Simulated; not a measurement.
## OCH3 on Al(110), shortbridge start, 2x2 cell: photoemission fingerprints

Wanted: core-level shifts and unfolded surface bands for OCH3 on Al(110), shortbridge start, 2x2 cell.

Main program and level: unnamed code; DFT, PBE, plane-wave PAW, default files, scalar-relativistic.

**1. Set-up**

The cell holds 5 atoms: 5 Al. Its edges and angles: a = 4.040 Å, b = 2.857 Å, c = 20.713 Å, α = 90.0°, β = 90.0°, γ = 90.0°. It derives from Al. Vacuum lies along c.

**2. The clean face**

The clean face is the reference for what the added atoms change.

Input file input.yaml:

```yaml
crystal:
  lattice:
    - [4.04, 0.0, 0.0]
    - [0.0, 2.856711396, 0.0]
    - [0.0, 0.0, 20.713422792]
  atoms:
    - { symbol: Al, position: [0.0, 0.0, 0.637915951] }
    - { symbol: Al, position: [0.5, 0.5, 0.568957975] }
    - { symbol: Al, position: [0.0, 0.0, 0.5] }
    - { symbol: Al, position: [0.5, 0.5, 0.431042025] }
    - { symbol: Al, position: [0.0, 0.0, 0.362084049] }
kpoints:
  mp_grid: { grid: [10, 14, 1] }
scf:
  occupations: { method: fermi_dirac, width: 0.05 }
  n_extra_bands: 12
hamiltonian:
  xc: pbe
  pseudopotentials: { kind: paw }
output:
  forces: true
  write_potential: true
  volumetric_format: []
  dos:
    projected: true
    de: 0.05
    e_range: [-30, 12]
    method: { smearing: { sigma: 0.1, scheme: gaussian } }
efield:
  axis: 3
  dipole_correction: true
relax:
  f_tol: 0.03
  max_steps: 50
  constraints: [{ sites: [2, 3, 4] }]
```

Launch:

```
> dft run input.yaml --threads 4 --pin off --max-ram 12288MiB --backend cpu --events-out ev --progress --plain --runs-dir out
```

Numbers of over 12 decimals in the logs are rounded to 6 here.

Log:

```text
scf.n_extra_bands = 12 over 8 filled bands (N_el = 15.0): the run solves 20 bands
Engine: dft, aarch64-unknown-linux-gnu
Pseudopotentials: kind: paw
Pseudopotential: Al, paw, valence charge 3, recommended cutoff 420 eV (normal), Al.paw
Functional definition: PBE
  parameter kappa = 0.804
  parameter beta = 0.066725
  exchange = pbe_x(kappa = kappa, mu = beta*pi^2/3)
  correlation = pbe_c(beta = beta)
Crystal: 5 atoms, lattice volume = 239.056 Å³
Basis set: ecut = 420 eV, 4701 PW (Γ), exchange–correlation on 60×40×288 points (8 copies of the dense FFT grid, shifted against one another)
Bands: 20, of which v1, the nominal top of the filled ones, is band 8 counted from 1 (7 counted from 0)
Symmetry: 4 space group operations
k-points: 48 of 140
Non-local potential: Al, projectors of the file, l = 0: 2, l = 1: 2, l = 2: 1
PAW form: soft (Blöchl's): semilocal exchange-correlation on the pseudo side does not see the compensation charge
PAW one-centre angular grid: Al, 110 points (default); XC on 64 Gauss nodes
Initial density: superposition of atomic densities (neutral atoms: chi_scale 0, normalization atom), corrected by the library's trained network
Initial wavefunctions: pseudopotential atomic-orbital guess
Functional: x = pbe(κ = 0.804, μ = 0.219515), c = pbe(β = 0.066725)
SCF iter   1: F=—  HF=-2686.119539 eV  |F-HF|=—  |Δ(HF+E_count)|=         —  Δρ=1.16e-3  dr2=7.16e-3  ethr=1.77e-3  p=0.000 e·Å  D=2.50e-14 V/Å  ΔV_dip=-0.00 eV  dr2_dipole=3.52e-9  V_vac-E_F(+/−)=3.93/3.93 eV  ⟨swp⟩=8.6  Hψ=6964  notcnv=0  defer=47
efield: sawtooth ramp at fractional position 0.9500 (placed from the atoms, in the widest stretch of the axis that holds none; the zero of the levels goes with the place), width 0.1000; the density the first Hamiltonian is built on has a dipole p = 0.000 e·Å; the dipole correction subtracts the counter field D = 2.50e-14 V/Å, which shifts the + side's vacuum level by -0.00 eV against the − side's; the planar-averaged density in the ramp window peaks in size at 6.9e-5 e/Å³
preconditioner: auto → LDOS  [metal: Δε(μ)=0.082 eV  Ē_g=8.169 eV  σ=0.050 eV  W_gap=0.37  n_scr=20 (ndim 8)  ℏωp=9.3 eV  f_vac=0.499  D(μ)=1.21/eV (n_scr^D=6)  β→1.0]
SCF iter   2: F=—  HF=-2686.120031 eV  |F-HF|=—  |Δ(HF+E_count)|=   4.92e-4  Δρ=3.15e-4  dr2=1.13e-3  ethr=4.77e-5  p=0.000 e·Å  D=2.54e-6 V/Å  ΔV_dip=-0.00 eV  dr2_dipole=2.11e-8  V_vac-E_F(+/−)=3.91/3.91 eV  ⟨swp⟩=3.1  Hψ=2027  notcnv=0  defer=195
SCF iter   3: F=—  HF=-2686.120002 eV  |F-HF|=—  |Δ(HF+E_count)|=   2.91e-5  Δρ=1.07e-4  dr2=3.22e-4  ethr=7.50e-6  p=0.000 e·Å  D=3.57e-6 V/Å  ΔV_dip=-0.00 eV  dr2_dipole=6.88e-9  V_vac-E_F(+/−)=3.94/3.94 eV  ⟨swp⟩=1.9  Hψ=959  notcnv=0  defer=195
iter 4 did not close the SCF: its close was put off for the readings that it lacked (scf_convergence_deferred on its scf_iter line)
SCF iter   4: F=-2686.119968 eV  HF=-2686.119979 eV  |F-HF|=1.07e-5  |Δ(HF+E_count)|=   2.34e-5  Δρ=4.16e-5  dr2=1.68e-5  ethr=2.15e-6  p=0.000 e·Å  D=1.81e-7 V/Å  ΔV_dip=-0.00 eV  dr2_dipole=4.38e-10  V_vac-E_F(+/−)=3.93/3.93 eV  ⟨swp⟩=1.5  Hψ=871  notcnv=0  defer=195
iter 5 did not close the SCF: its close was put off for the readings that it lacked (scf_convergence_deferred on its scf_iter line)
SCF iter   5: F=-2686.119977 eV  HF=-2686.119977 eV  |F-HF|=2.89e-7  |Δ(HF+E_count)|=   1.55e-6  Δρ=1.11e-5  dr2=8.88e-7  ethr=1.12e-7  p=-0.000 e·Å  D=-7.37e-8 V/Å  ΔV_dip=0.00 eV  dr2_dipole=9.14e-13  V_vac-E_F(+/−)=3.93/3.93 eV  ⟨swp⟩=2.0  Hψ=983  notcnv=0  defer=195
SCF iter   6: F=-2686.119977 eV  HF=-2686.119977 eV  |F-HF|=8.60e-9  |Δ(HF+E_count)|=   1.55e-7  Δρ=1.70e-6  dr2=2.52e-8  ethr=5.92e-9  p=0.000 e·Å  D=1.23e-8 V/Å  ΔV_dip=-0.00 eV  dr2_dipole=2.39e-11  V_vac-E_F(+/−)=3.93/3.93 eV  ⟨swp⟩=13.7  Hψ=6762  notcnv=0
SCF 1 converged in 6 iterations: F = -2686.119977 eV  dr2 = 2.52e-8
  greatest PAW one-centre occupation: 0.486 electrons in one spin orbital (limit 2), on the Al atom at site 0 (counted from 0), in its partial waves of l = 0
relax step   1: F+E_penalty+E_count = -2686.11997722 eV  Δ(F+E_penalty+E_count) = +0.000e0 eV  max|allowed force component| = 2.312e-1 eV/Å  Δτ_max = 0.0000 Å  (6 SCF iters, dr2 threshold 2.25e-5 eV, accepted)
Initial density: handed on by an earlier stage of this run
Initial wavefunctions: those handed on with the density
iter 1 solved again at ethr=8.52e-5 eV; its pass at ethr=3.10e-3 eV (dr2=1.28e-2 eV) is discarded
SCF iter   1: F=—  HF=-2686.130650 eV  |F-HF|=—  |Δ(HF+E_count)|=         —  Δρ=1.25e-3  dr2=1.80e-2  ethr=8.52e-5  p=0.000 e·Å  D=4.06e-9 V/Å  ΔV_dip=-0.00 eV  dr2_dipole=3.64e-4  V_vac-E_F(+/−)=3.95/3.95 eV  ⟨swp⟩=2.2  Hψ=4997  notcnv=0  defer=211
efield: sawtooth ramp at fractional position 0.9500 (handed on by an earlier solve), width 0.1000; the density the first Hamiltonian is built on has a dipole p = 0.000 e·Å; the dipole correction subtracts the counter field D = 4.06e-9 V/Å, which shifts the + side's vacuum level by -0.00 eV against the − side's; the planar-averaged density in the ramp window peaks in size at 1.9e-6 e/Å³
eigensolver tolerance schedule calibrated: the retry pair's looser diagonalisation under-reported the residual by θ = 0.29 (0.19/decade); ethr = c·dr2/N_el runs at the constant in force after the calibration composes with the one it found (an armed cap, an earlier calibration), c = 2.9e-2
preconditioner: auto → LDOS  [metal: Δε(μ)=0.035 eV  Ē_g=8.217 eV  σ=0.050 eV  W_gap=0.17  n_scr=20 (ndim 8)  ℏωp=9.3 eV  f_vac=0.505  D(μ)=1.21/eV (n_scr^D=6)  β→1.0]
SCF iter   2: F=—  HF=-2686.129949 eV  |F-HF|=—  |Δ(HF+E_count)|=   7.00e-4  Δρ=9.30e-4  dr2=1.38e-2  ethr=3.48e-5  p=0.004 e·Å  D=3.35e-3 V/Å  ΔV_dip=-0.07 eV  dr2_dipole=3.40e-5  V_vac-E_F(+/−)=3.86/3.93 eV  ⟨swp⟩=2.1  Hψ=1500  notcnv=0  defer=211
SCF iter   3: F=—  HF=-2686.127578 eV  |F-HF|=—  |Δ(HF+E_count)|=   2.37e-3  Δρ=1.44e-4  dr2=3.76e-4  ethr=2.67e-5  p=-0.002 e·Å  D=-1.15e-3 V/Å  ΔV_dip=0.02 eV  dr2_dipole=1.05e-4  V_vac-E_F(+/−)=3.96/3.94 eV  ⟨swp⟩=2.4  Hψ=1300  notcnv=0  defer=211
SCF iter   4: F=—  HF=-2686.127764 eV  |F-HF|=—  |Δ(HF+E_count)|=   1.86e-4  Δρ=4.88e-5  dr2=3.88e-5  ethr=7.25e-7  p=-0.001 e·Å  D=-4.56e-4 V/Å  ΔV_dip=0.01 eV  dr2_dipole=1.78e-5  V_vac-E_F(+/−)=3.95/3.94 eV  ⟨swp⟩=2.4  Hψ=1279  notcnv=0  defer=211
SCF iter   5: F=-2686.127766 eV  HF=-2686.127766 eV  |F-HF|=2.83e-7  |Δ(HF+E_count)|=   1.84e-6  Δρ=9.88e-6  dr2=4.35e-7  ethr=6.45e-9  p=-0.001 e·Å  D=-7.66e-4 V/Å  ΔV_dip=0.02 eV  dr2_dipole=2.08e-10  V_vac-E_F(+/−)=3.96/3.94 eV  ⟨swp⟩=14.7  Hψ=7005  notcnv=0
SCF 2 converged in 5 iterations: F = -2686.127766 eV  dr2 = 4.35e-7
  greatest PAW one-centre occupation: 0.486 electrons in one spin orbital (limit 2), on the Al atom at site 4 (counted from 0), in its partial waves of l = 0
relax step   2: F+E_penalty+E_count = -2686.12776637 eV  Δ(F+E_penalty+E_count) = -7.789e-3 eV  max|allowed force component| = 7.217e-2 eV/Å  Δτ_max = 0.1059 Å  (5 SCF iters, dr2 threshold 3.34e-6 eV, accepted)
SCF iter   1: F=—  HF=-2686.129498 eV  |F-HF|=—  |Δ(HF+E_count)|=         —  Δρ=3.89e-4  dr2=1.83e-3  ethr=1.05e-4  p=-0.001 e·Å  D=-7.66e-4 V/Å  ΔV_dip=0.02 eV  dr2_dipole=4.94e-5  V_vac-E_F(+/−)=3.95/3.94 eV  ⟨swp⟩=2.9  Hψ=2610  notcnv=0  defer=206
efield: sawtooth ramp at fractional position 0.9500 (handed on by an earlier solve), width 0.1000; the density the first Hamiltonian is built on has a dipole p = -0.001 e·Å; the dipole correction subtracts the counter field D = -7.66e-4 V/Å, which shifts the + side's vacuum level by +0.02 eV against the − side's; the planar-averaged density in the ramp window peaks in size at 1.8e-6 e/Å³
preconditioner: auto → LDOS  [metal: Δε(μ)=0.084 eV  Ē_g=8.183 eV  σ=0.050 eV  W_gap=0.40  n_scr=20 (ndim 8)  ℏωp=9.3 eV  f_vac=0.502  D(μ)=1.20/eV (n_scr^D=6)  β→1.0]
SCF iter   2: F=—  HF=-2686.129417 eV  |F-HF|=—  |Δ(HF+E_count)|=   8.14e-5  Δρ=2.93e-4  dr2=1.80e-3  ethr=1.22e-5  p=-0.002 e·Å  D=-1.87e-3 V/Å  ΔV_dip=0.04 eV  dr2_dipole=4.84e-5  V_vac-E_F(+/−)=3.98/3.94 eV  ⟨swp⟩=2.5  Hψ=1768  notcnv=0  defer=206
SCF iter   3: F=—  HF=-2686.129141 eV  |F-HF|=—  |Δ(HF+E_count)|=   2.75e-4  Δρ=4.24e-5  dr2=3.10e-5  ethr=1.20e-5  p=-0.001 e·Å  D=-5.50e-4 V/Å  ΔV_dip=0.01 eV  dr2_dipole=7.82e-6  V_vac-E_F(+/−)=3.95/3.94 eV  ⟨swp⟩=1.9  Hψ=909  notcnv=0  defer=206
SCF iter   4: F=—  HF=-2686.129349 eV  |F-HF|=—  |Δ(HF+E_count)|=   2.08e-4  Δρ=2.29e-5  dr2=9.90e-6  ethr=2.07e-7  p=-0.001 e·Å  D=-6.30e-4 V/Å  ΔV_dip=0.01 eV  dr2_dipole=1.38e-6  V_vac-E_F(+/−)=3.95/3.94 eV  ⟨swp⟩=2.3  Hψ=1063  notcnv=0  defer=206
SCF iter   5: F=—  HF=-2686.129348 eV  |F-HF|=—  |Δ(HF+E_count)|=   1.23e-6  Δρ=6.53e-6  dr2=4.98e-7  ethr=6.60e-8  p=-0.001 e·Å  D=-6.02e-4 V/Å  ΔV_dip=0.01 eV  dr2_dipole=1.82e-8  V_vac-E_F(+/−)=3.95/3.94 eV  ⟨swp⟩=1.5  Hψ=862  notcnv=0  defer=206
SCF iter   6: F=-2686.129348 eV  HF=-2686.129348 eV  |F-HF|=1.70e-8  |Δ(HF+E_count)|=   7.66e-8  Δρ=1.76e-6  dr2=2.95e-8  ethr=6.67e-10  p=-0.001 e·Å  D=-5.95e-4 V/Å  ΔV_dip=0.01 eV  dr2_dipole=1.42e-9  V_vac-E_F(+/−)=3.95/3.94 eV  ⟨swp⟩=14.2  Hψ=6282  notcnv=0
SCF 3 converged in 6 iterations: F = -2686.129348 eV  dr2 = 2.95e-8
relax step   3: F+E_penalty+E_count = -2686.12934829 eV  Δ(F+E_penalty+E_count) = -1.582e-3 eV  max|allowed force component| = 9.191e-3 eV/Å  Δτ_max = 0.0261 Å  (6 SCF iters, accepted)
NSCF: frozen V_eff on 48 k-points
the search or the solves at the SCF's close seem to have found levels that the self-consistency loop had missed (the run counts 1). By its estimate they hold under 1e-12 electrons; where the run keeps them, the occupations were computed again with them
WARN: The output density's exchange-correlation potential varies sharply where the density is thin. Do not read a vacuum level from v_tot or v_xc, or from such a field of the output density. On a cell that repeats whose density bears no net charge and no dipole along the vacuum's axis use v_es (v_loc + v_h of the components); under efield.dipole_correction with no amplitude use v_es + v_field, which holds any externa [...]
SCF converged after 6 iterations
Free energy (F): -2686.129348 eV
Harris-Foulkes:  -2686.129348 eV  (|F-HF|=1.70e-8)
Internal energy: -2686.118474 eV  (E = F + TS)
E sigma→0 (E₀):  -2686.123911 eV
Entropy (-TS):   -0.010874 eV (-2.175 meV/atom)
Fermi energy:    0.254137 eV
Dipole field:    D = -0.000641 V/Å  (p = -0.000847 e·Å, saw-weighted, corrected)
Work function:   Φ+ = 3.9512 eV   Φ− = 3.9379 eV
Levels:          The Fermi level and band energies are counted from a zero that moves with the ramp; work functions are not
--- Per-component energies (eV) ---
  E_band       = -58.500525
  E_kinetic    = 107.408944
  E_local      = -2547.551007  (includes V_loc(G=0)·N_el)
  E_nonlocal   = 52.624563
  E_hartree    = 1243.384497
  E_xc         = -194.795620
  E_vxc        = -139.536822  (∫ρ·V_xc dr)
  E_paw        = -2336.535294  (= ΣΔE_a)
  E_vpaw       = -18.210691  (= ΣTr[D̂ρ^β])
  E_aug_tail   = -0.000011  (compensation charges beyond the density's cutoff)
  E_efield     = 0.000000  (sawtooth field / dipole correction)
  E_vefield    = -0.000167  (∫n·V_field dr)
  E_ewald      = 989.345453
  E_smearing   = -0.010874  (= −TS)
  E_closure    = -0.000000  (closes the sum)
  Σ components = -2686.129348   (vs F -2686.129348, Δ=0.00e0)
--- Forces (eV/Å), atoms counted from 1 ---
  atom   1  Al     0.00000000     0.00000000    -0.00053782
  atom   2  Al     0.00000000     0.00000000     0.00919118
  atom   3  Al     0.00000000     0.00000000    -0.15477733
  atom   4  Al     0.00000000     0.00000000    -0.07206193
  atom   5  Al     0.00000000     0.00000000     0.21816858
  max |Σ_I F_I| component: 1.73e-5 eV/Å
--- Band table (eV; the first three rows and the last of 48) ---
  k-point 0: bands = [... 4 lower, -2.2390, -0.8325, -0.6061, -0.5440, 0.9600, 1.9611, 2.2686, 3.5593, ... 8 higher]
  k-point 1: bands = [... 4 lower, -2.1544, -0.7464, -0.5216, -0.4605, 1.0451, 2.0457, 2.3444, 3.6160, ... 8 higher]
  k-point 2: bands = [... 4 lower, -1.9010, -0.5003, -0.2680, -0.2159, 1.2936, 2.2995, 2.4112, 2.5290, ... 8 higher]
  k-point 47: bands = [... 4 lower, -2.4293, -2.4273, -2.2389, -1.1171, -0.5273, 0.5844, 0.9245, 1.0878, ... 8 higher]
--- Relaxed structure (3 steps of the walk, 3 accepted, 0 SCFs on fresh bases) ---
  F+E_penalty+E_count = -2686.12934829 eV   max|allowed force component| = 9.191e-3 eV/Å
  atoms:
    - { symbol: Al, position: [0.0, 0.0, 0.634066] }
    - { symbol: Al, position: [0.5, 0.5, 0.568595] }
    - { symbol: Al, position: [0.0, 0.0, 0.5] }
    - { symbol: Al, position: [0.5, 0.5, 0.431042] }
    - { symbol: Al, position: [0.0, 0.0, 0.362084049] }
```

Wall time 14 s (4 threads of Arm Neoverse V1, shared host); peak memory 0.49 GiB.

The steps of the relaxation:

```csv
step,energy less that of the first step (eV),largest force component (eV/Å)
1,0.0000,0.2312
2,-0.0078,0.0722
3,-0.0094,0.0092
```

The run keeps the 4 symmetry operations that it works with, so distortions that break them were not tested.

The atoms that moved most (Å):

```csv
atom,dx,dy,dz,length
Al1,0.000,0.000,-0.080,0.080
Al2,0.000,0.000,-0.008,0.008
```

Numbers from this step:

```
free energy                                    : -2686.1293 eV
energy at zero smearing                        : -2686.1239 eV
smearing term TS                               : 0.01087 eV
Fermi energy                                   : 0.2541 eV
symmetry operations                            : 4
zero of energy                                 : Fermi level
share of occupied states in no projected shell : 0.0158 of the occupied states in the window
DOS at the Fermi level                         : 1.192 states/eV/cell
work function, upper face                      : 3.951 eV
work function, lower face                      : 3.938 eV
```

Maxima picked by a test of local sharpness, so broad peaks and shoulders can be missing; peaks within 0.45 eV of a curve's cut are left out. Valence peaks, by row:

```csv
photon energy (eV),binding energy (eV),height (% of the maximum within 13 eV),main shell,its share (%)
21.2,7.25,50.61,Al 3s,57.35
21.2,4.75,81.35,Al 3s,59.9
21.2,3.15,97.99,Al 3s,50.12
21.2,1.85,98.72,Al 3p,58.45
21.2,0.65,100,Al 3p,54.09
40.8,7.25,41.53,Al 3s,51.97
40.8,4.75,70.58,Al 3s,54.15
40.8,2.75,93.32,Al 3p,62.61
40.8,1.95,98.95,Al 3p,67.07
40.8,0.65,100,Al 3p,64
60,7.25,40.55,Al 3p,51.82
60,4.75,68.69,Al 3s,50.38
60,2.75,93.13,Al 3p,66.08
60,1.95,99.4,Al 3p,70.32
60,0.65,100,Al 3p,67.41
1487,8.2,54.28,Al 3s,85.22
1487,7.3,56.96,Al 3s,83.61
1487,4.75,92.53,Al 3s,85.02
1487,3.2,100,Al 3s,80.11
1487,1.8,89.29,Al 3s,73.83
1487,0.75,96.49,Al 3s,77.96
5415,8.2,56.68,Al 3s,95.01
5415,7.3,58.64,Al 3s,94.39
5415,4.75,96.02,Al 3s,94.94
5415,3.25,100,Al 3s,93.21
5415,1.75,84.35,Al 3s,90.47
5415,0.8,94.74,Al 3s,92.36
```

The planar mean, electrostatic potential oscillates, so the rows of the table below give means over windows of 0.5 Å about each position, cut where the curve ends. Its maxima inside the range that stand out by 2 % of the span (Å: eV): 8.92: -4.24, 10.36: -4.28, 11.80: -4.38. Its minima: 8.20: -5.26, 9.64: -5.28, 11.08: -5.35, 12.51: -5.78.

From the Fermi level. Table of planar mean, electrostatic potential by z; means over each step:

```csv
z (Å),"planar mean, electrostatic potential (eV)"
0.0,3.94
0.5,3.94
1.0,3.94
1.5,3.94
2.0,3.94
2.5,3.94
3.0,3.94
3.5,3.94
4.0,3.93
4.5,3.91
5.0,3.86
5.5,3.67
6.0,3.02
6.5,1.09
7.0,-2.34
7.5,-3.79
8.0,-4.88
8.5,-4.82
9.0,-4.36
9.5,-5.04
10.0,-4.74
10.5,-4.46
11.0,-5.16
11.5,-4.66
12.0,-4.77
12.5,-5.55
13.0,-4.29
13.5,-2.93
14.0,0.140
14.5,2.72
15.0,3.57
15.5,3.84
16.0,3.92
16.5,3.94
17.0,3.95
17.5,3.95
18.0,3.95
18.5,3.95
19.0,3.95
19.5,3.95
20.0,3.95
20.5,3.95
```

The spectra weight each projected shell by its atomic cross section (Dirac–Hartree–Slater) and angular factor, for unpolarised light with the analyser at 54.7° from the beam. Broadening, on top of any smearing of the DOS itself: a Gaussian of 0.35 eV and a Lorentzian of 0.2 eV plus 0.05 times the binding energy (full widths), Fermi edge at 300 K. Each atom is damped by exp[−depth/(λ cos θ)], θ = 75° from the normal, λ from the universal curve. Curves are cut 10 eV under the photon energy, above any shell that the free atom's threshold puts out of reach, or at the lower edge of the window: 11.2 eV at 21.2 eV, 12.4 eV at 40.8 eV, 12.4 eV at 60 eV, 12.4 eV at 1486.7 eV and 12.4 eV at 5414.7 eV. Dipole terms alone, which is rough above 3 keV; no background, satellites or final-state effects.

Share of each shell in the spectrum's area (%), by photon energy:

```csv
shell,21.2 eV,40.8 eV,60 eV,1486.7 eV,5414.7 eV
Al 3s,53.6,45.5,41.7,81.8,93.7
Al 3p,46.4,54.5,58.3,18.2,6.3
```

Cross sections used, in Mb an electron:

```csv
shell,21.2 eV,40.8 eV,60 eV,1486.7 eV,5414.7 eV
Al 3s,0.15,0.15,0.11,3.5e-4,1.3e-5
Al 3p,0.070,0.10,0.084,4.0e-5,4.4e-7
```

The DOS is smeared over a finite mesh, so a small value at the Fermi level depends on both. At the Fermi level the DOS is 1.19 states/eV a cell, and on the broadened curves Al 3p holds 66 % of the total there.

(Part 1 of 5 ends here.)

[Logs are printed without paths, hosts, clocks, repeated set-up lines and the standing remarks that a program may print on its own settings, such as how far it seeks lower states.]

[Hosts, paths, dates, database ids (printed as entryN), source tags and the programs' standing remarks are cut or masked in the printed files.]

[Maps of the electrostatic potential energy from the program leave out the sawtooth potential of an applied field or a dipole correction, so their vacuum need not be flat; work functions include it.]
